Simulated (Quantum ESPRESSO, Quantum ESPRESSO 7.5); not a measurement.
# BN (zinc blende type): gap and tunnelling decay against the lattice constant

How does squeezing or stretching BN (zinc blende type) change its quality as a tunnel barrier?

Method: plane-wave DFT, PBE, GBRV ultrasoft pseudopotentials, in Quantum ESPRESSO 7.5.

This is a report of a sequence of runs, with most program output left out.

## Step 1: Starting point

The structure is cubic, space group F-43m (No. 216). Conventional cell: a = 3.412 Å, b = 3.412 Å, c = 3.412 Å, α = 90.00°, β = 90.00°, γ = 90.00°. Nearest to B lie 4 N at 1.48 Å. Nearest to N lie 4 B at 1.48 Å. Farther neighbours and most contacts between anions are not listed.

Structure file:

```cif
data_structure
_symmetry_space_group_name_H-M 'F-43m'
_symmetry_Int_Tables_number 216
_cell_length_a 3.4120
_cell_length_b 3.4120
_cell_length_c 3.4120
_cell_angle_alpha 90.000
_cell_angle_beta 90.000
_cell_angle_gamma 90.000
_cell_volume 39.72
loop_
_atom_site_label
_atom_site_type_symbol
_atom_site_symmetry_multiplicity
_atom_site_Wyckoff_symbol
_atom_site_fract_x
_atom_site_fract_y
_atom_site_fract_z
_atom_site_occupancy
B1 B 4 a 0.00000 0.00000 0.00000 1
N1 N 4 c 0.75000 0.75000 0.25000 1
```

## Step 2: Self-consistent run, a = 3.412 Å

pwcond needs a cell whose third axis lies along the current and stands perpendicular to the other two.

a0.scf.in reads:

```
&control
  prefix = 'a0.scf'
  outdir = './out'
  pseudo_dir = './pseudo'
  calculation = 'scf'
  tprnfor = .true.
/
&system
  ibrav = 0
  nat = 4
  ntyp = 2
  ecutwfc = 40
  ecutrho = 200
  occupations = 'fixed'
  nbnd = 12
/
&electrons
  conv_thr = 1e-09
  mixing_beta = 0.6
  electron_maxstep = 120
/
ATOMIC_SPECIES
  B   10.8100  b_pbe_v1.4.uspp.F.UPF
  N   14.0070  n_pbe_v1.2.uspp.F.UPF
CELL_PARAMETERS angstrom
  2.41264833740850 0.00000000000000 0.00000000000000
  0.00000000000000 2.41264833740850 0.00000000000000
  0.00000000000000 0.00000000000000 3.41200000000000
ATOMIC_POSITIONS crystal
  B   0.000000000000 0.000000000000 0.000000000000
  N   0.500000000000 0.000000000000 0.250000000000
  B   0.500000000000 0.500000000000 0.500000000000
  N   0.000000000000 0.500000000000 0.750000000000
K_POINTS automatic
  8 8 6 0 0 0
```

Run with:

```sh
OMP_NUM_THREADS=1 mpirun -n 4 pw.x -nk 4 -in a0.scf.in > a0.scf.out
```

Wall time 2.7 s (4 MPI ranks of Intel Xeon at 2.70GHz, shared host); peak memory 0.21 GiB; 8.9 s of CPU time.

Read from the output:

```
free energy                          : -725.8195 eV
valence top, on the run's zero       : 14.15 eV
conduction bottom, on the run's zero : 18.80 eV
gap by band count                    : 4.646 eV
```

## Step 3: Complex band structure, a = 3.412 Å

ikind = 0 solves one period of the crystal for all kz, real and complex, at each energy and k across. ewind and epsproj trim the two-dimensional plane-wave basis; nz1 sets the subslabs.

a0.cbs.in reads:

```
&inputcond
  outdir = './out'
  prefixl = 'a0.scf'
  band_file = 'a0.cbs'
  ikind = 0
  ewind = 4.0
  epsproj = 1e-05
  nz1 = 7
  energy0 = 7.05
  denergy = -0.15
/
3
  0.00000000 0.00000000 1.00000000
  0.50000000 0.00000000 1.00000000
  0.50000000 0.50000000 1.00000000
55
```

Run with:

```sh
OMP_NUM_THREADS=1 mpirun -n 4 pwcond.x -in a0.cbs.in > a0.cbs.out
```

Run time: 17 s. Hardware: 4 MPI ranks; peak memory 0.21 GiB; 64 s of CPU time.

Numbers from this step:

- peak of the smallest κ at the zone centre: 0.489 Å⁻¹
- energy of the peak at the zone centre: 3.45 eV

K across = (0, 0) in the cell's reciprocal vectors; values within 0.0025 1/Å of each other count once, columns are sorted by size at each energy, a dash where no further value was kept. Table of Im kz of the slowest decaying states by energy, zero at the highest filled level of the SCF mesh:

| energy (eV) | decay 1 (Å⁻¹) | decay 2 (Å⁻¹) | decay 3 (Å⁻¹) |
| --- | --- | --- | --- |
| -1.05 | 1.1 | 2.32 | 2.48 |
| -0.75 | 1.07 | 2.30 | 2.46 |
| -0.45 | 1.04 | 2.28 | 2.44 |
| -0.15 | 1.00 | 2.26 | 2.43 |
| 0.00 | 0.013 | 0.017 | 0.032 |
| 0.30 | 0.19 | 0.213 | 0.953 |
| 0.60 | 0.261 | 0.296 | 0.919 |
| 0.90 | 0.312 | 0.357 | 0.884 |
| 1.20 | 0.352 | 0.406 | 0.847 |
| 1.50 | 0.384 | 0.448 | 0.81 |
| 1.80 | 0.41 | 0.483 | 0.77 |
| 1.95 | 0.421 | 0.5 | 0.75 |
| 2.25 | 0.441 | 0.529 | 0.708 |
| 2.55 | 0.457 | 0.555 | 0.663 |
| 2.85 | 0.47 | 0.578 | 0.616 |
| 3.15 | 0.481 | 0.563 | 0.598 |
| 3.45 | 0.489 | 0.505 | 0.616 |
| 3.75 | 0.439 | 0.495 | 0.632 |
| 4.05 | 0.36 | 0.498 | 0.646 |
| 4.20 | 0.312 | 0.5 | 0.653 |
| 4.50 | 0.179 | 0.501 | 0.664 |
| 4.80 | 0.5 | 0.675 | 1.87 |
| 5.10 | 0.497 | 0.683 | 1.84 |
| 5.40 | 0.493 | 0.691 | 1.81 |
| 5.70 | 0.486 | 0.697 | 1.78 |
| 6.00 | 0.478 | 0.702 | 1.75 |
| 6.15 | 0.473 | 0.704 | 1.73 |
| 6.45 | 0.462 | 0.707 | 1.69 |
| 6.75 | 0.449 | 0.71 | 1.66 |
| 7.05 | 0.433 | 0.711 | 1.62 |

K across = (1/2, 0) in the cell's reciprocal vectors; values within 0.0025 1/Å of each other count once, columns are sorted by size at each energy, a dash where no further value was kept. The Im kz of the slowest decaying states by energy, zero at the highest filled level of the SCF mesh:

| energy (eV) | decay 1 (Å⁻¹) | decay 2 (Å⁻¹) | decay 3 (Å⁻¹) |
| --- | --- | --- | --- |
| -1.05 | 0.361 | 0.89 | 2.25 |
| -0.90 | 0.38 | 0.912 | 2.23 |
| -0.60 | 0.414 | 0.947 | 2.20 |
| -0.45 | 0.429 | 0.962 | 2.19 |
| -0.15 | 0.458 | 0.985 | 2.16 |
| 0.00 | 0.471 | 0.995 | 2.14 |
| 0.30 | 0.495 | 1.01 | 2.11 |
| 0.45 | 0.506 | 1.02 | 2.09 |
| 0.75 | 0.527 | 1.03 | 2.06 |
| 0.90 | 0.537 | 1.03 | 2.04 |
| 1.20 | 0.555 | 1.04 | 2.01 |
| 1.35 | 0.564 | 1.04 | 1.99 |
| 1.65 | 0.58 | 1.04 | 1.95 |
| 1.80 | 0.587 | 1.04 | 1.94 |
| 1.95 | 0.594 | 1.04 | 1.92 |
| 2.25 | 0.608 | 1.04 | 1.88 |
| 2.40 | 0.614 | 1.04 | 1.86 |
| 2.70 | 0.626 | 1.03 | 1.83 |
| 2.85 | 0.631 | 1.03 | 1.81 |
| 3.15 | 0.642 | 1.03 | 1.77 |
| 3.30 | 0.646 | 1.02 | 1.75 |
| 3.60 | 0.655 | 1.02 | 1.71 |
| 3.75 | 0.659 | 1.01 | 1.69 |
| 4.05 | 0.667 | 1.00 | 1.65 |
| 4.20 | 0.67 | 0.999 | 1.63 |
| 4.35 | 0.673 | 0.993 | 1.61 |
| 4.65 | 0.679 | 0.982 | 1.57 |
| 4.80 | 0.682 | 0.976 | 1.55 |
| 5.10 | 0.686 | 0.963 | 1.50 |
| 5.25 | 0.688 | 0.957 | 1.48 |
| 5.55 | 0.691 | 0.942 | 1.44 |
| 5.70 | 0.692 | 0.935 | 1.42 |
| 6.00 | 0.694 | 0.919 | 1.37 |
| 6.15 | 0.694 | 0.91 | 1.35 |
| 6.45 | 0.695 | 0.893 | 1.30 |
| 6.60 | 0.694 | 0.884 | 1.27 |
| 6.90 | 0.693 | 0.864 | 1.23 |
| 7.05 | 0.691 | 0.854 | 1.2 |

K across = (1/2, 1/2) in the cell's reciprocal vectors; values within 0.0025 1/Å of each other count once, columns are sorted by size at each energy, a dash where no further value was kept. The Im kz of the slowest decaying states by energy, zero at the highest filled level of the SCF mesh:

| energy (eV) | decay 1 (Å⁻¹) | decay 2 (Å⁻¹) | decay 3 (Å⁻¹) |
| --- | --- | --- | --- |
| -1.05 | 0.495 | 0.708 | 2.95 |
| -0.90 | 0.494 | 0.711 | 2.95 |
| -0.60 | 0.491 | 0.717 | 2.93 |
| -0.45 | 0.489 | 0.719 | 2.92 |
| -0.15 | 0.483 | 0.723 | 2.91 |
| 0.00 | 0.48 | 0.725 | 2.90 |
| 0.30 | 0.473 | 0.727 | 2.89 |
| 0.45 | 0.469 | 0.728 | 2.88 |
| 0.75 | 0.459 | 0.728 | 2.86 |
| 0.90 | 0.454 | 0.728 | 2.86 |
| 1.20 | 0.442 | 0.728 | 2.84 |
| 1.35 | 0.436 | 0.727 | 2.83 |
| 1.65 | 0.422 | 0.725 | 2.82 |
| 1.80 | 0.414 | 0.723 | 2.81 |
| 1.95 | 0.406 | 0.722 | 2.80 |
| 2.25 | 0.388 | 0.718 | 2.79 |
| 2.40 | 0.378 | 0.715 | 2.78 |
| 2.70 | 0.356 | 0.71 | 2.76 |
| 2.85 | 0.344 | 0.707 | 2.75 |
| 3.15 | 0.318 | 0.701 | 2.74 |
| 3.30 | 0.303 | 0.697 | 2.73 |
| 3.60 | 0.271 | 0.689 | 2.71 |
| 3.75 | 0.252 | 0.685 | 2.71 |
| 4.05 | 0.208 | 0.676 | 2.69 |
| 4.20 | 0.181 | 0.671 | 2.68 |
| 4.35 | 0.148 | 0.666 | 2.67 |
| 4.65 | 0.655 | 2.66 | 2.86 |
| 4.80 | 0.649 | 2.65 | 2.86 |
| 5.10 | 0.636 | 2.63 | 2.85 |
| 5.25 | 0.63 | 2.62 | 2.84 |
| 5.55 | 0.616 | 2.60 | 2.83 |
| 5.70 | 0.609 | 2.60 | 2.82 |
| 6.00 | 0.593 | 2.58 | 2.81 |
| 6.15 | 0.585 | 2.57 | 2.81 |
| 6.45 | 0.567 | 2.55 | 2.80 |
| 6.60 | 0.558 | 2.54 | 2.79 |
| 6.90 | 0.539 | 2.52 | 2.78 |
| 7.05 | 0.528 | 2.52 | 2.78 |

## Step 4: SCF with pw.x, a = 3.467 Å

a1.scf.in, as its differences from the input of step 2:

```diff
@@ -1,3 +1,3 @@
 &control
-  prefix = 'a0.scf'
+  prefix = 'a1.scf'
   outdir = './out'
@@ -25,5 +25,5 @@
 CELL_PARAMETERS angstrom
-  2.41264833740850 0.00000000000000 0.00000000000000
-  0.00000000000000 2.41264833740850 0.00000000000000
-  0.00000000000000 0.00000000000000 3.41200000000000
+  2.45153921037376 0.00000000000000 0.00000000000000
+  0.00000000000000 2.45153921037376 0.00000000000000
+  0.00000000000000 0.00000000000000 3.46700000000000
 ATOMIC_POSITIONS crystal
```

Run with:

```sh
OMP_NUM_THREADS=1 mpirun -n 4 pw.x -nk 4 -in a1.scf.in > a1.scf.out
```

Elapsed: 3.2 s, on 4 MPI ranks; peak memory 0.21 GiB; 11 s of CPU time.

This step gave:

- free energy: -726.2941 eV
- valence top, on the run's zero: 13.28 eV
- conduction bottom, on the run's zero: 17.88 eV
- gap by band count: 4.602 eV

## Step 5: Complex bands with pwcond.x, a = 3.467 Å

a1.cbs.in, as its differences from the input of step 3:

```diff
@@ -2,4 +2,4 @@
   outdir = './out'
-  prefixl = 'a0.scf'
-  band_file = 'a0.cbs'
+  prefixl = 'a1.scf'
+  band_file = 'a1.cbs'
   ikind = 0
```

Run with:

```sh
OMP_NUM_THREADS=1 mpirun -n 4 pwcond.x -in a1.cbs.in > a1.cbs.out
```

Wall time 20 s (4 MPI ranks); peak memory 0.21 GiB; 79 s of CPU time.

Numbers from this step:

```
peak of the smallest κ at the zone centre : 0.491 Å⁻¹
```

## Step 6: SCF with pw.x, a = 3.521 Å

a2.scf.in, as its differences from the input of step 4:

```diff
@@ -1,3 +1,3 @@
 &control
-  prefix = 'a1.scf'
+  prefix = 'a2.scf'
   outdir = './out'
@@ -25,5 +25,5 @@
 CELL_PARAMETERS angstrom
-  2.45153921037376 0.00000000000000 0.00000000000000
-  0.00000000000000 2.45153921037376 0.00000000000000
-  0.00000000000000 0.00000000000000 3.46700000000000
+  2.48972297655783 0.00000000000000 0.00000000000000
+  0.00000000000000 2.48972297655783 0.00000000000000
+  0.00000000000000 0.00000000000000 3.52100000000000
 ATOMIC_POSITIONS crystal
```

Run with:

```sh
OMP_NUM_THREADS=1 mpirun -n 4 pw.x -nk 4 -in a2.scf.in > a2.scf.out
```

It took 3.1 s on 4 MPI ranks; peak memory 0.21 GiB.

This step gave:

| Quantity | Value |
| --- | --- |
| free energy | -726.6034 eV |
| valence top, on the run's zero | 12.47 eV |
| conduction bottom, on the run's zero | 17.03 eV |
| gap by band count | 4.557 eV |

The run needed 9 iterations to bring the estimated error under 1e-09 Ry.

## Step 7: Complex band structure, a = 3.521 Å

a2.cbs.in, as its differences from the input of step 5:

```diff
@@ -2,4 +2,4 @@
   outdir = './out'
-  prefixl = 'a1.scf'
-  band_file = 'a1.cbs'
+  prefixl = 'a2.scf'
+  band_file = 'a2.cbs'
   ikind = 0
```

Run with:

```sh
OMP_NUM_THREADS=1 mpirun -n 4 pwcond.x -in a2.cbs.in > a2.cbs.out
```

Wall time 19 s (4 MPI ranks); peak memory 0.21 GiB.

## Step 8: Ground state, a = 3.576 Å

a3.scf.in, as its differences from the input of step 6:

```diff
@@ -1,3 +1,3 @@
 &control
-  prefix = 'a2.scf'
+  prefix = 'a3.scf'
   outdir = './out'
@@ -25,5 +25,5 @@
 CELL_PARAMETERS angstrom
-  2.48972297655783 0.00000000000000 0.00000000000000
-  0.00000000000000 2.48972297655783 0.00000000000000
-  0.00000000000000 0.00000000000000 3.52100000000000
+  2.52861384952309 0.00000000000000 0.00000000000000
+  0.00000000000000 2.52861384952309 0.00000000000000
+  0.00000000000000 0.00000000000000 3.57600000000000
 ATOMIC_POSITIONS crystal
```

Run with:

```sh
OMP_NUM_THREADS=1 mpirun -n 4 pw.x -nk 4 -in a3.scf.in > a3.scf.out
```

Wall time 3.3 s (4 MPI ranks); peak memory 0.21 GiB; 11 s of CPU time.

This step gave:

| Item | Value |
| --- | --- |
| free energy | -726.7764 eV |
| valence top, on the run's zero | 11.69 eV |
| conduction bottom, on the run's zero | 16.20 eV |
| gap by band count | 4.510 eV |

## Step 9: Complex band structure, a = 3.576 Å

a3.cbs.in, as its differences from the input of step 7:

```diff
@@ -2,4 +2,4 @@
   outdir = './out'
-  prefixl = 'a2.scf'
-  band_file = 'a2.cbs'
+  prefixl = 'a3.scf'
+  band_file = 'a3.cbs'
   ikind = 0
```

Run with:

```sh
OMP_NUM_THREADS=1 mpirun -n 4 pwcond.x -in a3.cbs.in > a3.cbs.out
```

The job ended after 22 s (4 MPI ranks; peak memory 0.21 GiB).

This step gave:

| Quantity | Value |
| --- | --- |
| peak of the smallest κ at the zone centre | 0.492 Å⁻¹ |
| energy of the peak at the zone centre | 3.3 eV |

## Step 10: Ground state, a = 3.63 Å

a4.scf.in, as its differences from the input of step 8:

```diff
@@ -1,3 +1,3 @@
 &control
-  prefix = 'a3.scf'
+  prefix = 'a4.scf'
   outdir = './out'
@@ -25,5 +25,5 @@
 CELL_PARAMETERS angstrom
-  2.52861384952309 0.00000000000000 0.00000000000000
-  0.00000000000000 2.52861384952309 0.00000000000000
-  0.00000000000000 0.00000000000000 3.57600000000000
+  2.56679761570717 0.00000000000000 0.00000000000000
+  0.00000000000000 2.56679761570717 0.00000000000000
+  0.00000000000000 0.00000000000000 3.63000000000000
 ATOMIC_POSITIONS crystal
```

Run with:

```sh
OMP_NUM_THREADS=1 mpirun -n 4 pw.x -nk 4 -in a4.scf.in > a4.scf.out
```

It took 3.1 s on 4 MPI ranks; peak memory 0.22 GiB; 10 s of CPU time.

Read from the output:

```
free energy                          : -726.8224 eV
valence top, on the run's zero       : 10.96 eV
conduction bottom, on the run's zero : 15.43 eV
gap by band count                    : 4.461 eV
```

## Step 11: Complex band structure, a = 3.63 Å

a4.cbs.in, as its differences from the input of step 9:

```diff
@@ -2,4 +2,4 @@
   outdir = './out'
-  prefixl = 'a3.scf'
-  band_file = 'a3.cbs'
+  prefixl = 'a4.scf'
+  band_file = 'a4.cbs'
   ikind = 0
```

Run with:

```sh
OMP_NUM_THREADS=1 mpirun -n 4 pwcond.x -in a4.cbs.in > a4.cbs.out
```

Run time: 22 s. Hardware: 4 MPI ranks; peak memory 0.21 GiB; 85 s of CPU time.

This step gave:

| Item | Value |
| --- | --- |
| peak of the smallest κ at the zone centre | 0.493 Å⁻¹ |

K across = (0, 0) in the cell's reciprocal vectors; values within 0.0025 1/Å of each other count once, columns are sorted by size at each energy, a dash where no further value was kept. Table of Im kz of the slowest decaying states by energy, zero at the highest filled level of the SCF mesh:

| energy (eV) | decay 1 (Å⁻¹) | decay 2 (Å⁻¹) | decay 3 (Å⁻¹) |
| --- | --- | --- | --- |
| -1.05 | 1.07 | 2.25 | 2.37 |
| -0.90 | 1.05 | 2.24 | 2.36 |
| -0.60 | 1.02 | 2.22 | 2.34 |
| -0.45 | 1.01 | 2.21 | 2.33 |
| -0.15 | 0.977 | 2.19 | 2.32 |
| 0.00 | 0.014 | 0.02 | 0.027 |
| 0.30 | 0.198 | 0.929 | - |
| 0.45 | 0.239 | 0.912 | 2.15 |
| 0.75 | 0.302 | 0.879 | 2.13 |
| 0.90 | 0.327 | 0.861 | 2.12 |
| 1.20 | 0.367 | 0.373 | 0.826 |
| 1.35 | 0.384 | 0.392 | 0.808 |
| 1.65 | 0.412 | 0.425 | 0.77 |
| 1.80 | 0.424 | 0.44 | 0.75 |
| 1.95 | 0.435 | 0.454 | 0.73 |
| 2.25 | 0.454 | 0.478 | 0.688 |
| 2.40 | 0.462 | 0.489 | 0.666 |
| 2.70 | 0.475 | 0.508 | 0.619 |
| 2.85 | 0.481 | 0.517 | 0.593 |
| 3.15 | 0.49 | 0.532 | 0.539 |
| 3.30 | 0.493 | 0.509 | 0.538 |
| 3.60 | 0.442 | 0.498 | 0.55 |
| 3.75 | 0.403 | 0.5 | 0.555 |
| 4.05 | 0.309 | 0.501 | 0.564 |
| 4.20 | 0.247 | 0.501 | 0.567 |
| 4.35 | 0.162 | 0.501 | 0.57 |
| 4.65 | 0.498 | 0.575 | 1.79 |
| 4.80 | 0.495 | 0.577 | 1.78 |
| 5.10 | 0.489 | 0.579 | 1.59 |
| 5.25 | 0.485 | 0.58 | 1.53 |
| 5.55 | 0.475 | 0.579 | 1.42 |
| 5.70 | 0.47 | 0.579 | 1.38 |
| 6.00 | 0.456 | 0.576 | 1.28 |
| 6.15 | 0.448 | 0.575 | 1.24 |
| 6.45 | 0.431 | 0.57 | 1.15 |
| 6.60 | 0.421 | 0.567 | 1.10 |
| 6.90 | 0.399 | 0.561 | 1.01 |
| 7.05 | 0.386 | 0.557 | 0.969 |

## Step 12: SCF with pw.x, a = 3.684 Å

a5.scf.in, as its differences from the input of step 10:

```diff
@@ -1,3 +1,3 @@
 &control
-  prefix = 'a4.scf'
+  prefix = 'a5.scf'
   outdir = './out'
@@ -25,5 +25,5 @@
 CELL_PARAMETERS angstrom
-  2.56679761570717 0.00000000000000 0.00000000000000
-  0.00000000000000 2.56679761570717 0.00000000000000
-  0.00000000000000 0.00000000000000 3.63000000000000
+  2.60498138189124 0.00000000000000 0.00000000000000
+  0.00000000000000 2.60498138189124 0.00000000000000
+  0.00000000000000 0.00000000000000 3.68400000000000
 ATOMIC_POSITIONS crystal
```

Run with:

```sh
OMP_NUM_THREADS=1 mpirun -n 4 pw.x -nk 4 -in a5.scf.in > a5.scf.out
```

Run time: 3.2 s. Hardware: 4 MPI ranks; peak memory 0.22 GiB; 11 s of CPU time.

Read from the output:

- free energy: -726.7594 eV
- valence top, on the run's zero: 10.28 eV
- conduction bottom, on the run's zero: 14.69 eV
- gap by band count: 4.411 eV

## Step 13: Complex band structure, a = 3.684 Å

a5.cbs.in, as its differences from the input of step 11:

```diff
@@ -2,4 +2,4 @@
   outdir = './out'
-  prefixl = 'a4.scf'
-  band_file = 'a4.cbs'
+  prefixl = 'a5.scf'
+  band_file = 'a5.cbs'
   ikind = 0
```

Run with:

```sh
OMP_NUM_THREADS=1 mpirun -n 4 pwcond.x -in a5.cbs.in > a5.cbs.out
```

Elapsed: 25 s, on 4 MPI ranks; peak memory 0.22 GiB.

This step gave:

```
peak of the smallest κ at the zone centre : 0.495 Å⁻¹
```

## Step 14: Ground state, a = 3.739 Å

a6.scf.in, as its differences from the input of step 12:

```diff
@@ -1,3 +1,3 @@
 &control
-  prefix = 'a5.scf'
+  prefix = 'a6.scf'
   outdir = './out'
@@ -25,5 +25,5 @@
 CELL_PARAMETERS angstrom
-  2.60498138189124 0.00000000000000 0.00000000000000
-  0.00000000000000 2.60498138189124 0.00000000000000
-  0.00000000000000 0.00000000000000 3.68400000000000
+  2.64387225485650 0.00000000000000 0.00000000000000
+  0.00000000000000 2.64387225485650 0.00000000000000
+  0.00000000000000 0.00000000000000 3.73900000000000
 ATOMIC_POSITIONS crystal
```

Run with:

```sh
OMP_NUM_THREADS=1 mpirun -n 4 pw.x -nk 4 -in a6.scf.in > a6.scf.out
```

The job ended after 4.1 s (4 MPI ranks; peak memory 0.22 GiB).

This step gave:

- free energy: -726.5961 eV
- valence top, on the run's zero: 9.610 eV
- conduction bottom, on the run's zero: 13.97 eV
- gap by band count: 4.357 eV

## Step 15: Complex band structure, a = 3.739 Å

a6.cbs.in, as its differences from the input of step 13:

```diff
@@ -2,4 +2,4 @@
   outdir = './out'
-  prefixl = 'a5.scf'
-  band_file = 'a5.cbs'
+  prefixl = 'a6.scf'
+  band_file = 'a6.cbs'
   ikind = 0
```

Run with:

```sh
OMP_NUM_THREADS=1 mpirun -n 4 pwcond.x -in a6.cbs.in > a6.cbs.out
```

Wall time 26 s (4 MPI ranks); peak memory 0.22 GiB.

[end of part 1 of 2]

[Logs are printed without paths, hosts, clocks, repeated set-up lines and the standing remarks that a program may print on its own settings, such as how far it seeks lower states.]

[Hosts, paths, dates, database ids (printed as entryN), source tags and the programs' standing remarks are cut or masked in the printed files.]

[Maps of the electrostatic potential energy from the unnamed code leave out the sawtooth potential of an applied field or a dipole correction, so their vacuum need not be flat; planar profiles and work functions include it.]
